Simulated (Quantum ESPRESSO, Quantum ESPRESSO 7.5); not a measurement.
# SnO2(110), rutile, stepped through the number of trilayers

Wanted: a table for SnO2(110), rutile against the number of trilayers, and what can be fitted to it.

Calculated with Quantum ESPRESSO 7.5; plane-wave DFT, PBE, GBRV ultrasoft pseudopotentials.

## Step 1: The starting structure

It takes space group P4_2/mnm (No. 136, tetragonal). Conventional cell: a = 4.830 Å, b = 4.830 Å, c = 3.240 Å, α = 90.00°, β = 90.00°, γ = 90.00°. Sn has 6 O at 2.09 Å nearest. Nearest to O lie 3 Sn at 2.09 Å. Farther neighbours and most contacts between anions are not listed.

Set-up: Free-standing symmetric slabs with 16 Å of vacuum in the starting cell; all atoms relax without a field to tight forces. A sawtooth field of 0.1 V/Å with dipole correction is then applied with the ions held (f1) and with the ions free (r1). Fixed occupations. The slabs take the lattice constants of the bulk relaxed by the same program.

## Step 2: Relaxing cell and ions of the reference

The bulk crystal is relaxed in cell and atoms; the members are built on its lattice constants.

The input, ref.vc.in:

```
&control
  prefix = 'ref.vc'
  outdir = './out'
  pseudo_dir = './pseudo'
  nstep = 40
  forc_conv_thr = 0.0003
  calculation = 'vc-relax'
/
&system
  ibrav = 0
  nat = 12
  ntyp = 2
  ecutwfc = 50
  ecutrho = 250
  occupations = 'smearing'
  smearing = 'fd'
  degauss = 0.002
/
&electrons
  conv_thr = 1e-09
  mixing_beta = 0.4
  electron_maxstep = 120
/
&ions
/
&cell
  press_conv_thr = 0.3
/
ATOMIC_SPECIES
  Sn  118.7100  sn_pbe_v1.4.uspp.F.UPF
  O   15.9990  o_pbe_v1.2.uspp.F.UPF
CELL_PARAMETERS angstrom
  3.24000000000000 0.00000000000000 0.00000000000000
  0.00000000000000 6.83065150626205 0.00000000000000
  0.00000000000000 0.00000000000000 6.83065150626205
ATOMIC_POSITIONS crystal
  Sn  0.000000000000 0.000000000000 0.000000000000
  Sn  0.000000000000 0.500000000000 0.500000000000
  Sn  0.500000000000 0.000000000000 0.500000000000
  Sn  0.500000000000 0.500000000000 0.000000000000
  O   0.000000000000 0.000000000000 0.306000000000
  O   0.000000000000 0.500000000000 0.806000000000
  O   0.000000000000 0.000000000000 0.694000000000
  O   0.000000000000 0.500000000000 0.194000000000
  O   0.500000000000 0.306000000000 0.500000000000
  O   0.500000000000 0.806000000000 0.000000000000
  O   0.500000000000 0.694000000000 0.500000000000
  O   0.500000000000 0.194000000000 0.000000000000
K_POINTS automatic
  7 4 4 0 0 0
```

Started as:

```sh
$ OMP_NUM_THREADS=1 mpirun -n 8 pw.x -nk 4 -in ref.vc.in > ref.vc.out
```

Output:

```text
Program PWSCF v.7.5 starts
[citation notice left out]

     Parallel version (MPI & OpenMP), running on       8 processor cores
     Number of MPI processes:                 8
     Threads/MPI process:                     1

     MPI processes distributed on     1 nodes
[...]
Current dimensions of program PWSCF are:
     Max number of different atomic species (ntypx) = 10
     Max number of k-points (npk) =  40000
     Max angular momentum in pseudopotentials (lmaxx) =  4
     Found identity + (  0.0000 -0.5000 -0.5000) symmetry
     This is a supercell, fractional translations are disabled
     Message from routine setup:
     using ibrav=0 with symmetry is DISCOURAGED, use correct ibrav instead

     K-points division:     npool     =       4
     R & G space division:  proc/nbgrp/npool/nimage =       2
     Subspace diagonalization in iterative solution of the eigenvalue problem:
     a serial algorithm will be used

     Parallelization info
     --------------------
     sticks:   dense  smooth     PW     G-vecs:    dense   smooth      PW
     Min         785     628    186                34025    24335    3858
     Max         786     629    187                34030    24336    3861
     Sum        1571    1257    373                68055    48671    7719

     Using Slab Decomposition

     bravais-lattice index     =            0
     lattice parameter (alat)  =       6.1227  a.u.
     unit-cell volume          =    1020.1543 (a.u.)^3
     number of atoms/cell      =           12
     number of atomic types    =            2
     number of electrons       =       104.00
     number of Kohn-Sham states=           62
     kinetic-energy cutoff     =      50.0000  Ry
     charge density cutoff     =     250.0000  Ry
     scf convergence threshold =      1.0E-09
     mixing beta               =       0.4000
     number of iterations used =            8  plain     mixing
     energy convergence thresh.=      1.0E-04
     force convergence thresh. =      3.0E-04
     press convergence thresh. =      3.0E-01
     Exchange-correlation= SLA  PW   PBE  PBE
                           (   1   4   3   4   0   0   0)
     nstep                     =           40

     celldm(1)=   6.122713  celldm(2)=   0.000000  celldm(3)=   0.000000
     celldm(4)=   0.000000  celldm(5)=   0.000000  celldm(6)=   0.000000

     crystal axes: (cart. coord. in units of alat)
               a(1) = (   1.000000   0.000000   0.000000 )
               a(2) = (   0.000000   2.108226   0.000000 )
               a(3) = (   0.000000   0.000000   2.108226 )

     reciprocal axes: (cart. coord. in units 2 pi/alat)
               b(1) = (  1.000000  0.000000  0.000000 )
               b(2) = (  0.000000  0.474332  0.000000 )
               b(3) = (  0.000000  0.000000  0.474332 )

     PseudoPot. # 1 for Sn read from file:
     ./pseudo/sn_pbe_v1.4.uspp.F.UPF
     Pseudo is Ultrasoft + core correction, Zval = 14.0
     Generated by new atomic code, or converted to UPF format
     Using radial grid of  891 points,  6 beta functions with:
                l(1) =   0
                l(2) =   0
                l(3) =   1
                l(4) =   1
                l(5) =   2
                l(6) =   2
     Q(r) pseudized with  8 coefficients,  rinner =    1.350   1.350   1.350
                                                       1.350   1.350

     PseudoPot. # 2 for O  read from file:
     ./pseudo/o_pbe_v1.2.uspp.F.UPF
     Pseudo is Ultrasoft + core correction, Zval =  6.0
     Generated by new atomic code, or converted to UPF format
     Using radial grid of  737 points,  5 beta functions with:
                l(1) =   0
                l(2) =   0
                l(3) =   1
                l(4) =   1
                l(5) =   2
     Q(r) pseudized with  8 coefficients,  rinner =    0.900   0.900   0.900
                                                       0.900   0.900

     atomic species   valence    mass     pseudopotential
     Sn               14.00   118.71000     Sn( 1.00)
     O                 6.00    15.99900     O ( 1.00)

      8 Sym. Ops., with inversion, found

   Cartesian axes

     site n.     atom                  positions (alat units)
         1        Sn     tau(   1) = (   0.0000000   0.0000000   0.0000000  )
         2        Sn     tau(   2) = (   0.0000000   1.0541129   1.0541129  )
         3        Sn     tau(   3) = (   0.5000000   0.0000000   1.0541129  )
         4        Sn     tau(   4) = (   0.5000000   1.0541129   0.0000000  )
         5        O      tau(   5) = (   0.0000000   0.0000000   0.6451171  )
         6        O      tau(   6) = (   0.0000000   1.0541129   1.6992300  )
         7        O      tau(   7) = (   0.0000000   0.0000000   1.4631087  )
         8        O      tau(   8) = (   0.0000000   1.0541129   0.4089958  )
         9        O      tau(   9) = (   0.5000000   0.6451171   1.0541129  )
        10        O      tau(  10) = (   0.5000000   1.6992300   0.0000000  )
        11        O      tau(  11) = (   0.5000000   1.4631087   1.0541129  )
        12        O      tau(  12) = (   0.5000000   0.4089958   0.0000000  )

     number of k points=    36  Fermi-Dirac smearing, width (Ry)=  0.0020
                       cart. coord. in units 2pi/alat
        k(    1) = (   0.0000000   0.0000000   0.0000000), wk =   0.0178571
        k(    2) = (   0.0000000   0.0000000   0.1185831), wk =   0.0357143
        k(    3) = (   0.0000000   0.0000000  -0.2371662), wk =   0.0178571
        k(    4) = (   0.0000000   0.1185831   0.1185831), wk =   0.0714286
        k(    5) = (   0.0000000   0.1185831  -0.2371662), wk =   0.0357143
        k(    6) = (   0.0000000  -0.2371662  -0.2371662), wk =   0.0178571
        k(    7) = (   0.1428571   0.0000000   0.0000000), wk =   0.0357143
        k(    8) = (   0.1428571   0.0000000   0.1185831), wk =   0.0714286
        k(    9) = (   0.1428571   0.0000000  -0.2371662), wk =   0.0357143
        k(   10) = (   0.1428571   0.1185831   0.1185831), wk =   0.1428571
[...]
k(   36) = (  -0.4285714  -0.2371662   0.1185831), wk =   0.0714286

     Dense  grid:    68055 G-vectors     FFT dimensions: (  32,  72,  72)

     Smooth grid:    48671 G-vectors     FFT dimensions: (  27,  60,  60)

     Estimated max dynamical RAM per process >      90.16 MB

     Estimated total dynamical RAM >     671.46 MB

     Check: negative core charge=   -0.000003

     Initial potential from superposition of free atoms

     starting charge      99.9998, renormalised to     104.0000
[...]
convergence has been achieved in   7 iterations

     Forces acting on atoms (cartesian axes, Ry/au):

     atom    1 type  1   force =     0.00000000    0.00000000    0.00000000
     atom    2 type  1   force =     0.00000000    0.00000000    0.00000000
     atom    3 type  1   force =     0.00000000    0.00000000    0.00000000
     atom    4 type  1   force =     0.00000000    0.00000000    0.00000000
     atom    5 type  2   force =     0.00000000    0.00000000    0.00030836
     atom    6 type  2   force =     0.00000000    0.00000000    0.00030831
     atom    7 type  2   force =     0.00000000    0.00000000   -0.00030836
     atom    8 type  2   force =     0.00000000    0.00000000   -0.00030831
     atom    9 type  2   force =     0.00000000    0.00030867    0.00000000
     atom   10 type  2   force =     0.00000000    0.00030870   -0.00000000
     atom   11 type  2   force =     0.00000000   -0.00030867    0.00000000
     atom   12 type  2   force =     0.00000000   -0.00030870   -0.00000000

     Total force =     0.000873     Total SCF correction =     0.000006

     Computing stress (Cartesian axis) and pressure

          total   stress  (Ry/bohr**3)                   (kbar)     P=        0.10
   0.00001694   0.00000000   0.00000000            2.49        0.00        0.00
   0.00000000  -0.00000742   0.00000000            0.00       -1.09        0.00
   0.00000000   0.00000000  -0.00000743            0.00        0.00       -1.09

     Energy error            =      2.1E-05 Ry
     Gradient error          =      3.1E-04 Ry/Bohr
     Cell gradient error     =      2.5E+00 kbar

     number of scf cycles    =   3
     number of bfgs steps    =   2

     enthalpy           old  =    -895.6372282094 Ry
     enthalpy           new  =    -895.6372489680 Ry

     CASE: enthalpy          _new < enthalpy          _old

     new trust radius        =       0.0032298554 bohr
     new conv_thr            =            1.0E-11 Ry

     new unit-cell volume =   1009.44206 a.u.^3 (   149.58388 Ang^3 )
     density =      6.69207 g/cm^3

CELL_PARAMETERS (angstrom)
   3.231848276   0.000000000   0.000000000
   0.000000000   6.803256716   0.000000000
   0.000000000   0.000000000   6.803258503

ATOMIC_POSITIONS (crystal)
Sn               0.0000000000        0.0000000000        0.0000000000
Sn               0.0000000000        0.5000000000        0.5000000000
Sn               0.5000000000        0.0000000000        0.5000000000
Sn               0.5000000000        0.5000000000        0.0000000000
O                0.0000000000        0.0000000000        0.3063369661
O                0.0000000000        0.5000000000        0.8063369692
O                0.0000000000        0.0000000000        0.6936630339
O                0.0000000000        0.5000000000        0.1936630308
O                0.5000000000        0.3063369787        0.5000000000
O                0.5000000000        0.8063369801       -0.0000000000
O                0.5000000000        0.6936630213        0.5000000000
O                0.5000000000        0.1936630199       -0.0000000000

[...]
NEW-OLD atomic charge density approx. for the potential
     New effective cutoffs (rho, wfc):  251.92   50.40

     Check: negative core charge=   -0.000003

     total cpu time spent up to now is      103.4 secs

     per-process dynamical memory:   102.1 Mb

     Self-consistent Calculation

     iteration #  1     ecut=    50.00 Ry     beta= 0.40
     Davidson diagonalization with overlap
     ethr =  1.00E-06,  avg # of iterations =  2.0

     Threshold (ethr) on eigenvalues was too large:
     Diagonalizing with lowered threshold

     Davidson diagonalization with overlap
     ethr =  7.25E-10,  avg # of iterations =  5.9

     total cpu time spent up to now is      112.6 secs

     total energy              =    -895.63726027 Ry
     estimated scf accuracy    <       0.00000050 Ry

[...]
iteration #  6     ecut=    50.00 Ry     beta= 0.40
[...]
End of self-consistent calculation

          k = 0.0000 0.0000 0.0000 (  6077 PWs)   bands (ev):

   -12.1741 -11.9320 -11.9320 -11.5053 -11.3078 -11.2852 -11.2852 -11.2806
   -11.2806 -11.2785 -11.2785 -11.2100 -11.1808 -11.1404 -11.1404 -11.1113
   -11.0740 -11.0740 -11.0734 -11.0734  -9.7766  -8.1366  -8.1366  -8.1330
    -8.1330  -8.0285  -8.0285  -6.4678   0.8986   3.3896   3.3896   4.9778
     4.9778   5.0967   5.1438   5.1438   5.9657   5.9860   5.9860   6.9382
     6.9399   7.0219   7.0219   7.5771   7.5771   7.6494   7.6494   8.0447
     8.0447   8.1747   8.1747   8.9041   9.6785  13.2760  13.2760  14.6752
    15.0348  15.0348  16.1391  16.1391  19.0986  19.1647

          k = 0.0000 0.0000 0.1191 (  6067 PWs)   bands (ev):

   -12.1342 -11.9622 -11.8648 -11.5537 -11.3069 -11.2908 -11.2842 -11.2801
   -11.2788 -11.2765 -11.2749 -11.2419 -11.1760 -11.1460 -11.1352 -11.1145
   -11.0783 -11.0776 -11.0741 -11.0733  -9.6791  -8.8393  -8.1225  -8.1207
    -8.0505  -8.0443  -7.3968  -6.5332   1.1076   2.7128   3.5191   4.5637
     4.9829   5.1047   5.2068   5.7350   5.8266   6.1009   6.1233   6.7574
     6.8604   7.1465   7.1504   7.5679   7.5876   7.6341   7.6387   7.6935
     8.0690   8.1597   8.1623   8.7627  10.4865  12.8587  13.4613  14.3965
    15.2493  15.2501  16.0275  16.0409  19.2830  19.3020

          k = 0.0000 0.0000-0.2381 (  6042 PWs)   bands (ev):

   -12.0431 -12.0431 -11.7020 -11.7020 -11.3009 -11.3009 -11.2791 -11.2791
   -11.2758 -11.2758 -11.2720 -11.2720 -11.1608 -11.1607 -11.1248 -11.1248
   -11.0824 -11.0824 -11.0734 -11.0734  -9.3710  -9.3710  -8.0919  -8.0919
    -8.0825  -8.0825  -6.8208  -6.8208   1.7458   1.7458   3.9266   3.9266
     5.0281   5.0281   5.4941   5.4941   6.4016   6.4016   6.4902   6.4902
     6.6364   6.6364   7.3041   7.3041   7.6130   7.6130   7.7061   7.7061
     8.1189   8.1189   8.4499   8.4499  11.7920  11.7920  13.9068  13.9068
    15.6661  15.6661  15.7028  15.7028  19.1894  19.1894

          k = 0.0000 0.1191 0.1191 (  6083 PWs)   bands (ev):

   -12.0904 -11.8988 -11.8988 -11.6038 -11.3061 -11.2906 -11.2906 -11.2764
   -11.2764 -11.2755 -11.2753 -11.2625 -11.1702 -11.1413 -11.1413 -11.1195
   -11.0784 -11.0783 -11.0777 -11.0777  -9.5867  -8.7911  -8.7911  -8.3831
    -7.7306  -7.4239  -7.4239  -6.6049   1.3083   2.8547   2.8547   3.9971
     5.2573   5.3172   5.6570   5.6570   5.9399   5.9399   6.2868   6.5839
     7.0042   7.0042   7.1331   7.2845   7.6417   7.6417   7.6681   7.6978
     8.1705   8.1705   8.2079   8.6343  11.0193  13.0810  13.0810  14.1794
    15.3113  15.4669  15.9708  15.9708  19.4196  19.4211

          k = 0.0000 0.1191-0.2381 (  6098 PWs)   bands (ev):

   -11.9898 -11.9898 -11.7462 -11.7462 -11.3012 -11.3012 -11.2852 -11.2852
   -11.2759 -11.2759 -11.2721 -11.2721 -11.1562 -11.1562 -11.1305 -11.1305
   -11.0825 -11.0825 -11.0781 -11.0781  -9.2952  -9.2952  -8.6411  -8.6411
    -7.5225  -7.5225  -6.8832  -6.8832   1.9208   1.9208   3.2964   3.2964
     5.4809   5.4809   5.6056   5.6056   6.2362   6.2362   6.4444   6.4444
     6.6552   6.6552   7.2427   7.2427   7.6594   7.6594   7.7063   7.7063
     8.2000   8.2000   8.3900   8.3900  12.1144  12.1144  13.6239  13.6239
    15.6775  15.6775  15.7747  15.7747  19.3258  19.3258

          k = 0.0000-0.2381-0.2381 (  6088 PWs)   bands (ev):

   -11.8634 -11.8634 -11.8634 -11.8634 -11.2973 -11.2973 -11.2973 -11.2973
   -11.2720 -11.2720 -11.2720 -11.2720 -11.1434 -11.1434 -11.1434 -11.1434
   -11.0825 -11.0825 -11.0825 -11.0825  -9.0566  -9.0566  -9.0566  -9.0566
    -7.1020  -7.1020  -7.1020  -7.1020   2.4583   2.4583   2.4583   2.4583
     5.8969   5.8969   5.8969   5.8969   6.0199   6.0199   6.0199   6.0199
     6.9974   6.9974   6.9974   6.9974   7.7033   7.7033   7.7033   7.7033
     8.3043   8.3043   8.3043   8.3043  12.8837  12.8837  12.8837  12.8837
    15.7824  15.7824  15.7824  15.7824  19.4397  19.4397

[...]
-11.2577 -11.2577 -11.2313 -11.2313
[key lines of the parts left out:]
total energy              =    -895.63726029 Ry
the Fermi energy is     9.2901 ev
```

Run time: 3.7 min. Hardware: 8 MPI ranks of Arm Neoverse V2, shared host; peak memory 0.98 GiB; 29 min of CPU time.

The steps of the relaxation:

```
step  energy less that of the first step (eV)  largest force (eV/Å)  volume (Å³)
   1                                   0.0000                0.0831       151.17
   2                                  -0.0102                0.0144       149.68
   3                                  -0.0105                0.0079       149.60
   4                                  -0.0107                0.0042       149.58
   5                                  -0.0107                0.0001       149.57
   6                                   0.0089                0.0001       149.57
```

| cell as run | before | after | change |
| --- | --- | --- | --- |
| a (Å) | 3.240 | 3.234 | -0.2 % |
| b (Å) | 6.831 | 6.801 | -0.4 % |
| c (Å) | 6.831 | 6.801 | -0.4 % |
| volume (Å³/atom) | 12.60 | 12.46 | -1.1 % |

 The last row is no step: it is a fresh SCF in the final cell with a new plane-wave basis, +20 meV from the row before.

This step gave:

| Item | Value |
| --- | --- |
| free energy | -12185.7461 eV |
| Fermi energy | 9.292 eV |

[end of part 1 of 12]

[Logs are printed without paths, hosts, clocks, repeated set-up lines and the standing remarks that a program may print on its own settings, such as how far it seeks lower states.]

[Hosts, paths, dates, database ids (printed as entryN), source tags and the programs' standing remarks are cut or masked in the printed files.]

[Maps of the electrostatic potential energy from the unnamed code leave out the sawtooth potential of an applied field or a dipole correction, so their vacuum need not be flat; planar profiles and work functions include it.]
